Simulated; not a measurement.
# Dielectric response of LiBr (001) films, part 4 of 5

Aim: the electronic and static ε of rocksalt LiBr (001) from films of several thicknesses in a field.

Plane-wave DFT, PBE, built-in PAW (the session's first sound run).

So far. Step 17 (Response with the atoms relaxed, 10 atoms, units 5): The induced dipole is that of a conductor 13.25 Å thick. Step 18 (Relaxing the film, 16 atoms, units 8): The gap is 4.88 eV, with the valence edge 6.62 eV and the conduction edge 1.74 eV under the upper vacuum level.

## 20. The relaxed film, single point, 16 atoms, units 8

The next thickness, treated alike, so that differences show the interior and the faces cancel.

The input, input.yaml:

```yaml
crystal:
  lattice:
    - [3.8890873, 0.0, 0.0]
    - [0.0, 3.8890873, 0.0]
    - [0.0, 0.0, 37.25]
  atoms:
    - { symbol: Li, position: [0.5, 0.5, 0.24537847] }
    - { symbol: Br, position: [0.0, 0.0, 0.2387856056] }
    - { symbol: Li, position: [0.0, 0.0, 0.3118829417] }
    - { symbol: Br, position: [0.5, 0.5, 0.3150324744] }
    - { symbol: Li, position: [0.5, 0.5, 0.3898043168] }
    - { symbol: Br, position: [0.0, 0.0, 0.3886748815] }
    - { symbol: Li, position: [0.0, 0.0, 0.4624667783] }
    - { symbol: Br, position: [0.5, 0.5, 0.4630410186] }
    - { symbol: Li, position: [0.5, 0.5, 0.5375332175] }
    - { symbol: Br, position: [0.0, 0.0, 0.5369590011] }
    - { symbol: Li, position: [0.0, 0.0, 0.6101956748] }
    - { symbol: Br, position: [0.5, 0.5, 0.6113251251] }
    - { symbol: Li, position: [0.5, 0.5, 0.6881170494] }
    - { symbol: Br, position: [0.0, 0.0, 0.6849675246] }
    - { symbol: Li, position: [0.0, 0.0, 0.754621524] }
    - { symbol: Br, position: [0.5, 0.5, 0.7612143967] }
kpoints:
  mp_grid: { grid: [8, 8, 1] }
hamiltonian:
  xc: pbe
scf:
  occupations: { method: fixed }
  convergence: { dr2_threshold: 1.0e-09 }
efield:
  axis: 3
  dipole_correction: true
  ramp_position: 0.97
  ramp_width: 0.06
output:
  eigenvalues: true
  dos: { projected: true, e_range: [-7, 7] }
  write_potential: true
  write_density: true
  volumetric_format: npy
checkpoint:
  write: end8.run
  compress: false
  write_wavefunctions: false
```

On the command line:

```bash
$ dft run input.yaml --threads 8 --pin off --max-ram 12288MiB --backend cpu --events-out ev --progress --plain --runs-dir out
```

Numbers of over 12 decimals in the logs are rounded to 6 here.

Output:

```text
[...]
Crystal: 16 atoms, lattice volume = 563.406 Å³
Basis set: ecut = 420 eV, 11117 PW (Γ)
Bands: 56, of which v1, the nominal top of the filled ones, is band 40 counted from 1 (39 counted from 0)
Symmetry: 8 space group operations
k-points: 15 of 64
[...]
k-point 1: bands = [... 36 lower, -1.5998, -1.5962, -1.5571, -1.5117, 3.7063, 3.7452, 4.1059, 4.5593, ... 12 higher]
  k-point 2: bands = [... 36 lower, -1.6876, -1.6398, -1.5645, -1.5076, 4.2412, 4.2543, 4.5208, 4.5509, ... 12 higher]
  k-point 14: bands = [... 36 lower, -2.5408, -2.5408, -2.1111, -2.1111, 4.7910, 4.7913, 4.9532, 4.9534, ... 12 higher]
[key lines of the parts left out:]
SCF converged after 7 iterations
Free energy (F): -23927.498421 eV
Fermi energy:    -1.507614 eV
Dipole field:    D = -0.000001 V/Å  (p = -0.000003 e·Å, saw-weighted, corrected)
Work function:   Φ+ = 6.6185 eV   Φ− = 6.6185 eV
```

Run time: 7.5 s. Hardware: 8 threads of Arm Neoverse V2, shared host; peak memory 1.6 GiB; 58 s of CPU time.

Running mean over 2.75 Å of the planar mean; the ramp of the sawtooth is left out. Table of electron's electrostatic potential energy less the highest filled level by z:

| z (Å) | electron's electrostatic potential energy less the highest filled level (eV) |
| --- | --- |
| 4 | 6.62 |
| 5 | 6.62 |
| 6 | 6.57 |
| 7 | 5.60 |
| 8 | 0.856 |
| 9 | -0.648 |
| 10 | -0.738 |
| 11 | -0.839 |
| 12 | -0.764 |
| 13 | -0.550 |
| 14 | -0.670 |
| 15 | -0.711 |
| 16 | -0.707 |
| 17 | -0.729 |
| 18 | -0.691 |
| 19 | -0.665 |
| 20 | -0.726 |
| 21 | -0.710 |
| 22 | -0.705 |
| 23 | -0.687 |
| 24 | -0.551 |
| 25 | -0.725 |
| 26 | -0.844 |
| 27 | -0.790 |
| 28 | -0.708 |
| 29 | 0.0673 |
| 30 | 4.65 |
| 31 | 6.51 |
| 32 | 6.61 |
| 33 | 6.62 |

The gap is 4.88 eV, with the valence edge 6.62 eV and the conduction edge 1.74 eV under the upper vacuum level.

## 21. Single point, 16 atoms, units 8, field 0.05 V/Å

Edit input.yaml of step 20 so:

```diff
@@ -28,3 +28,3 @@
   occupations: { method: fixed }
-  convergence: { dr2_threshold: 1.0e-09 }
+  convergence: { dr2_threshold: 1.0e-10 }
 efield:
@@ -34,5 +34,4 @@
   ramp_width: 0.06
+  amplitude: 0.05
 output:
-  eigenvalues: true
-  dos: { projected: true, e_range: [-7, 7] }
   write_potential: true
@@ -40,5 +39 @@
   volumetric_format: npy
-checkpoint:
-  write: end8.run
-  compress: false
-  write_wavefunctions: false
```

Output:

```text
[...]
Crystal: 16 atoms, lattice volume = 563.406 Å³
Basis set: ecut = 420 eV, 11117 PW (Γ)
Bands: 56, of which v1, the nominal top of the filled ones, is band 40 counted from 1 (39 counted from 0)
Symmetry: 8 space group operations
k-points: 15 of 64
[...]
k-point 0: bands = [... 36 lower, -1.6112, -1.5572, -1.4774, -1.4774, 3.2775, 3.5478, 3.9234, 4.4958, ... 12 higher]
  k-point 1: bands = [... 36 lower, -1.5928, -1.5910, -1.5218, -1.4636, 3.5743, 3.8591, 4.1062, 4.5581, ... 12 higher]
  k-point 2: bands = [... 36 lower, -1.6666, -1.6458, -1.5542, -1.4389, 4.0785, 4.4083, 4.4761, 4.5843, ... 12 higher]
  k-point 14: bands = [... 36 lower, -2.5953, -2.4803, -2.2536, -1.9688, 4.6969, 4.8136, 4.9469, 5.0069, ... 12 higher]
[key lines of the parts left out:]
SCF converged after 11 iterations
Free energy (F): -23927.500087 eV
Fermi energy:    -1.408696 eV
Dipole field:    D = 0.021393 V/Å  (p = 0.066609 e·Å, saw-weighted, corrected)
```

The job ended after 8.3 s (8 threads; peak memory 1.6 GiB).

The dipole is 0.0666 e·Å, and the gap on the mesh 4.686 eV.

## 22. Single point, 16 atoms, units 8, field -0.05 V/Å

Edit input.yaml of step 21 so:

```diff
@@ -34,3 +34,3 @@
   ramp_width: 0.06
-  amplitude: 0.05
+  amplitude: -0.05
 output:
```

Output:

```text
[...]
Crystal: 16 atoms, lattice volume = 563.406 Å³
Basis set: ecut = 420 eV, 11117 PW (Γ)
Bands: 56, of which v1, the nominal top of the filled ones, is band 40 counted from 1 (39 counted from 0)
Symmetry: 8 space group operations
k-points: 15 of 64
[...]
k-point 0: bands = [... 36 lower, -1.6112, -1.5572, -1.4774, -1.4774, 3.2775, 3.5478, 3.9234, 4.4958, ... 12 higher]
  k-point 1: bands = [... 36 lower, -1.5928, -1.5910, -1.5218, -1.4636, 3.5743, 3.8591, 4.1062, 4.5581, ... 12 higher]
  k-point 2: bands = [... 36 lower, -1.6666, -1.6458, -1.5542, -1.4389, 4.0784, 4.4083, 4.4761, 4.5843, ... 12 higher]
  k-point 14: bands = [... 36 lower, -2.5953, -2.4804, -2.2536, -1.9688, 4.6967, 4.8138, 4.9467, 5.0071, ... 12 higher]
[key lines of the parts left out:]
SCF converged after 11 iterations
Free energy (F): -23927.500087 eV
Fermi energy:    -1.408662 eV
Dipole field:    D = -0.021395 V/Å  (p = -0.066614 e·Å, saw-weighted, corrected)
```

Run time: 8.5 s. Hardware: 8 threads; peak memory 1.6 GiB; 66 s of CPU time.

The dipole is -0.0666 e·Å, and the gap on the mesh 4.686 eV.

## 23. Response with the atoms held, 16 atoms, units 8

This step: plane-wave DFT, PBE, built-in PAW; response to a field along the normal, atoms held.

Local field over the applied field, running mean. From the potentials at -0.05 and 0.05 V/Å; running mean over 2.75 Å, taken twice. Local field over applied field against z:

z (Å), local field over applied field and a bar from the least value:
```
        5      0.983 ##############################
        6      0.910 ###########################
        7      0.737 ###################
        8      0.512 ##########
        9      0.348 ###
       10      0.290 
       11      0.290 
       12      0.295 
       13      0.295 
       14      0.293 
       15      0.292 
       16      0.292 
       17      0.292 
       18      0.293 
       19      0.293 
       20      0.293 
       21      0.292 
       22      0.292 
       23      0.293 
       24      0.294 
       25      0.295 
       26      0.292 
       27      0.288 
       28      0.324 ##
       29      0.461 #######
       30      0.681 #################
       31      0.876 #########################
       32      0.973 ##############################
```

The induced dipole is that of a conductor 15.94 Å thick.

## 24. Relaxing in the field, 16 atoms, units 8, field 0.05 V/Å

This step: plane-wave DFT, PBE, built-in PAW.

The same pair of relaxations in the field for this thickness.

Edit input.yaml of step 22 so:

```diff
@@ -34,3 +34,6 @@
   ramp_width: 0.06
-  amplitude: -0.05
+  amplitude: 0.05
+relax:
+  f_tol: 0.0006
+  max_steps: 70
 output:
```

Output:

```text
[...]
Crystal: 16 atoms, lattice volume = 563.406 Å³
Basis set: ecut = 420 eV, 11117 PW (Γ), exchange–correlation on 54×54×500 points (8 copies of the dense FFT grid, shifted against one another)
Bands: 56, of which v1, the nominal top of the filled ones, is band 40 counted from 1 (39 counted from 0)
Symmetry: 8 space group operations
k-points: 15 of 64
[...]
- { symbol: Br, position: [0.5, 0.5, 0.462934] }
    - { symbol: Li, position: [0.5, 0.5, 0.537647] }
    - { symbol: Br, position: [0, 0.0, 0.536871] }
    - { symbol: Li, position: [0, 0.0, 0.610319] }
    - { symbol: Br, position: [0.5, 0.5, 0.611233] }
    - { symbol: Li, position: [0.5, 0.5, 0.688286] }
    - { symbol: Br, position: [0, 0.0, 0.684937] }
    - { symbol: Li, position: [0, 0.0, 0.754745] }
    - { symbol: Br, position: [0.5, 0.5, 0.761141] }
[key lines of the parts left out:]
SCF converged after 4 iterations
Free energy (F): -23927.500501 eV
Fermi energy:    -1.504637 eV
Dipole field:    D = 0.028222 V/Å  (p = 0.087871 e·Å, saw-weighted, corrected)
```

Run time: 24 s. Hardware: 8 threads; peak memory 1.5 GiB.

The relaxation took 6 steps and lowered the energy by 5.3e-4 eV; the largest force on the free atoms ends at 1.7e-4 eV/Å.

The dipole is 0.0879 e·Å, and the gap on the mesh 4.861 eV.

## 25. Relaxing in the field, 16 atoms, units 8, field -0.05 V/Å

The opposite sign, again from the field-free geometry; the difference of the two cancels what relaxes without a field.

Edit input.yaml of step 24 so:

```diff
@@ -34,3 +34,3 @@
   ramp_width: 0.06
-  amplitude: 0.05
+  amplitude: -0.05
 relax:
```

Output:

```text
[...]
Crystal: 16 atoms, lattice volume = 563.406 Å³
Basis set: ecut = 420 eV, 11117 PW (Γ), exchange–correlation on 54×54×500 points (8 copies of the dense FFT grid, shifted against one another)
Bands: 56, of which v1, the nominal top of the filled ones, is band 40 counted from 1 (39 counted from 0)
Symmetry: 8 space group operations
k-points: 15 of 64
[...]
- { symbol: Br, position: [0.5, 0.5, 0.463130] }
    - { symbol: Li, position: [0.5, 0.5, 0.537437] }
    - { symbol: Br, position: [0, 0.0, 0.537065] }
    - { symbol: Li, position: [0, 0.0, 0.610118] }
    - { symbol: Br, position: [0.5, 0.5, 0.611447] }
    - { symbol: Li, position: [0.5, 0.5, 0.688014] }
    - { symbol: Br, position: [0, 0.0, 0.685078] }
    - { symbol: Li, position: [0, 0.0, 0.754606] }
    - { symbol: Br, position: [0.5, 0.5, 0.761390] }
[key lines of the parts left out:]
SCF converged after 5 iterations
Free energy (F): -23927.500501 eV
Fermi energy:    -1.504654 eV
Dipole field:    D = -0.028219 V/Å  (p = -0.087863 e·Å, saw-weighted, corrected)
```

Run time: 21 s. Hardware: 8 threads; peak memory 1.5 GiB.

The relaxation took 5 steps and lowered the energy by 5.3e-4 eV; the largest force on the free atoms ends at 1.7e-4 eV/Å.

The dipole is -0.0879 e·Å, and the gap on the mesh 4.861 eV.

## 26. Response with the atoms relaxed, 16 atoms, units 8

This step: plane-wave DFT, PBE, built-in PAW; response to a field along the normal, atoms relaxed.

Local field over the applied field, running mean. From the potentials at -0.05 and 0.05 V/Å; running mean over 2.75 Å, taken twice. Table of local field over applied field by z:

| z (Å) | local field over applied field |
| --- | --- |
| 5 | 0.970 |
| 6 | 0.771 |
| 7 | 0.664 |
| 8 | 0.442 |
| 9 | 0.360 |
| 10 | 0.0649 |
| 11 | -0.0272 |
| 12 | -0.0295 |
| 13 | 0.0667 |
| 14 | 0.116 |
| 15 | 0.0758 |
| 16 | 0.0461 |
| 17 | 0.0345 |
| 18 | 0.0578 |
| 19 | 0.0590 |
| 20 | 0.0408 |
| 21 | 0.0449 |
| 22 | 0.0585 |
| 23 | 0.124 |
| 24 | 0.0711 |
| 25 | 0.0198 |
| 26 | -0.0718 |
| 27 | 0.0448 |
| 28 | 0.260 |
| 29 | 0.430 |
| 30 | 0.610 |
| 31 | 0.741 |
| 32 | 0.945 |

The induced dipole is that of a conductor 21.02 Å thick.

## 27. Electronic ε from the series

This step: plane-wave DFT, PBE, built-in PAW; permittivity from the thickness series, atoms held.

Each added layer adds t(1 − 1/ε) to the dipole term, so the slope against thickness gives ε without a choice of where the film ends.

Numbers from this step:

```yaml
slope: 0.7054
intercept_of_the_fit: 2.208 Å
eps_of_the_interior: 3.394
```

The equivalent conductor thickness by distance between the outer atoms:

| distance between the outer atoms (Å) | equivalent conductor thickness (Å) |
| --- | --- |
| 5.62 | 6.18 |
| 11.17 | 10.1 |
| 19.46 | 15.9 |

By hand, from the thinnest and the thickest film: slope = (15.938 − 6.179) / (19.460 − 5.622) = 0.705, so ε = 1/(1 − 0.705) = 3.39.

## 28. Static ε from the series

This step: plane-wave DFT, PBE, built-in PAW; permittivity from the thickness series, atoms relaxed.

The same fit for the relaxed films. The nearer its slope lies to 1, the more ε hangs on small errors.

Numbers from this step:

```yaml
slope: 0.9281
intercept_of_the_fit: 2.938 Å
eps_of_the_interior: 13.90
```

The equivalent conductor thickness by distance between the outer atoms:

| distance between the outer atoms (Å) | equivalent conductor thickness (Å) |
| --- | --- |
| 5.62 | 8.19 |
| 11.17 | 13.3 |
| 19.46 | 21.0 |

By hand, from the thinnest and the thickest film: slope = (21.024 − 8.190) / (19.464 − 5.623) = 0.927, so ε = 1/(1 − 0.927) = 13.7. One nm of such a film has the capacitance of 3.9/13.7 = 0.28 nm of SiO₂ (its equivalent oxide thickness).

## 29. The bulk crystal

This step: plane-wave DFT, PBE, built-in PAW.

System of this step: rocksalt LiBr. It takes space group Fm-3m (No. 225, cubic). The conventional cell has a = 5.500 Å, b = 5.500 Å, c = 5.500 Å, α = 90.00°, β = 90.00°, γ = 90.00°. Nearest to Li lie 6 Br at 2.75 Å. Nearest to Br lie 6 Li at 2.75 Å. Farther neighbours and most contacts between anions are not listed.

Band edges are better read in the bulk than in a thin slab, where confinement and surface states shift them. The bulk run gives them against its mean potential.

The input, input.yaml:

```yaml
crystal:
  lattice:
    - [0.0, 2.75, 2.75]
    - [2.75, 0.0, 2.75]
    - [2.75, 2.75, 0.0]
  atoms:
    - { symbol: Li, position: [0.0, 0.0, 0.0] }
    - { symbol: Br, position: [0.5, 0.5, 0.5] }
kpoints:
  mp_grid: { grid: [10, 10, 10] }
  band_path: { path: [VBM, CBM], npoints: 1 }
hamiltonian:
  xc: pbe
scf:
  occupations: { method: fixed }
  convergence: { dr2_threshold: 1.0e-09 }
output:
  eigenvalues: true
checkpoint:
  write: bulk.run
  compress: false
  write_wavefunctions: false
```

Output:

```text
[...]
Crystal: 2 atoms, lattice volume = 41.594 Å³
Basis set: ecut = 420 eV, 869 PW (Γ)
Bands: 9, of which v1, the nominal top of the filled ones, is band 5 counted from 1 (4 counted from 0)
Symmetry: 48 space group operations
[...]
k-points: 47 of 1000
[...]
SCF iter   1: F=—  HF=-2990.959327 eV  |F-HF|=—  |Δ(HF+E_count)|=         —  Δρ=4.11e-4  dr2=1.18e-4  ethr=1.77e-3  ⟨swp⟩=5.5  Hψ=2642  notcnv=0  defer=78
[...]
SCF iter   6: F=-2990.959334 eV  HF=-2990.959334 eV  |F-HF|=2.27e-12  |Δ(HF+E_count)|=  1.67e-10  Δρ=1.13e-7  dr2=4.96e-12  ethr=3.19e-12  ⟨swp⟩=4.1  Hψ=2109  notcnv=0
SCF 1 converged in 6 iterations: F = -2990.959334 eV  dr2 = 4.96e-12
[...]
SCF converged after 6 iterations
Free energy (F): -2990.959334 eV
[...]
Internal energy: -2990.959334 eV  (E = F + TS)
E sigma→0 (E₀):  -2990.959334 eV
Fermi energy:    2.049499 eV
[...]
--- Band table (eV; the first three rows and the last of 47) ---
[...]
```

Wall time 0.49 s (8 threads); peak memory 0.28 GiB; 2 s of CPU time.

Numbers from this step:

```yaml
gap_on_the_k_mesh: 4.937 eV
gap_along_the_path: 4.935 eV
smallest_direct_gap_along_the_path: 4.941 eV
gap_the_smaller_of_path_and_mesh: 4.935 eV
```

The gap is 4.94 eV.

## 30. Band edges against the vacuum, levels PBE

This step: plane-wave DFT, PBE, built-in PAW; band edges against the vacuum, bulk levels by PBE.

System of this step: LiBr (001), 8 units. The cell holds 16 atoms: 8 Li and 8 Br. Cell: a = 3.889 Å, b = 3.889 Å, c = 37.250 Å, α = 90.0°, β = 90.0°, γ = 90.0°. It derives from LiBr (rocksalt LiBr). Vacuum lies along c.

The averaged potential in the middle of the thickest slab ties the bulk's levels to the vacuum level.

The input, align.yaml:

```yaml
surface:
  bulk: { run: bulk.run }
  slab: { run: end8.run, axis: 3 }
  face: plus
  period: 2.75
```

On the command line:

```bash
$ dft align-bands align.yaml -- --threads 8 --pin off
```

Output:

```text
plus face
ionisation energy 6.547 eV
electron affinity 1.612 eV
  bulk: levels by pbe on the potential of pbe; from 17.25 to 20.00 Å its average varies by 0.0826 eV and climbs by -0.0000; the bulk's density to 0.90 % (its layers are strained against the bulk's: take a thicker slab or side, or run the bulk at their strain)
  vacuum: slopes by 0.0000 eV/Å; line-up 7.3078 eV
  the slab's own level stands -0.072 eV from the bulk's
  of the slab's run: its band edges are its mesh's, and a band can turn off it. A run with kpoints.band_path: { path: [VBM, CBM], npoints: 1 } finds the zone's; the potential's macroscopic average varies by 0.0826 eV from 17.250 to 20.000 Å, more than 0.03 eV: the crystal is too thin there to have an interior, or the window reaches out of it, or the period is not the layers'
```

It took 0.05 s on 8 threads.

Numbers from this step:

```yaml
ionisation_energy: 6.547 eV
electron_affinity: 1.612 eV
slab_level_shift: -0.07151 eV
```

Check by hand: ionisation energy less affinity, 6.55 − (1.61) = 4.94 eV, is the bulk gap at this level.

The program warns that the averaged potential varies by 0.08 eV in the slab's middle, which these edges carry as an error.

(Part 4 of 5 ends here.)

[Logs are printed without paths, hosts, clocks, repeated set-up lines and the standing remarks that a program may print on its own settings, such as how far it seeks lower states.]

[Hosts, paths, dates, database ids (printed as entryN), source tags and the programs' standing remarks are cut or masked in the printed files.]

[Maps of the electrostatic potential energy from the program leave out the sawtooth potential of an applied field or a dipole correction, so their vacuum need not be flat; planar profiles and work functions include it.]
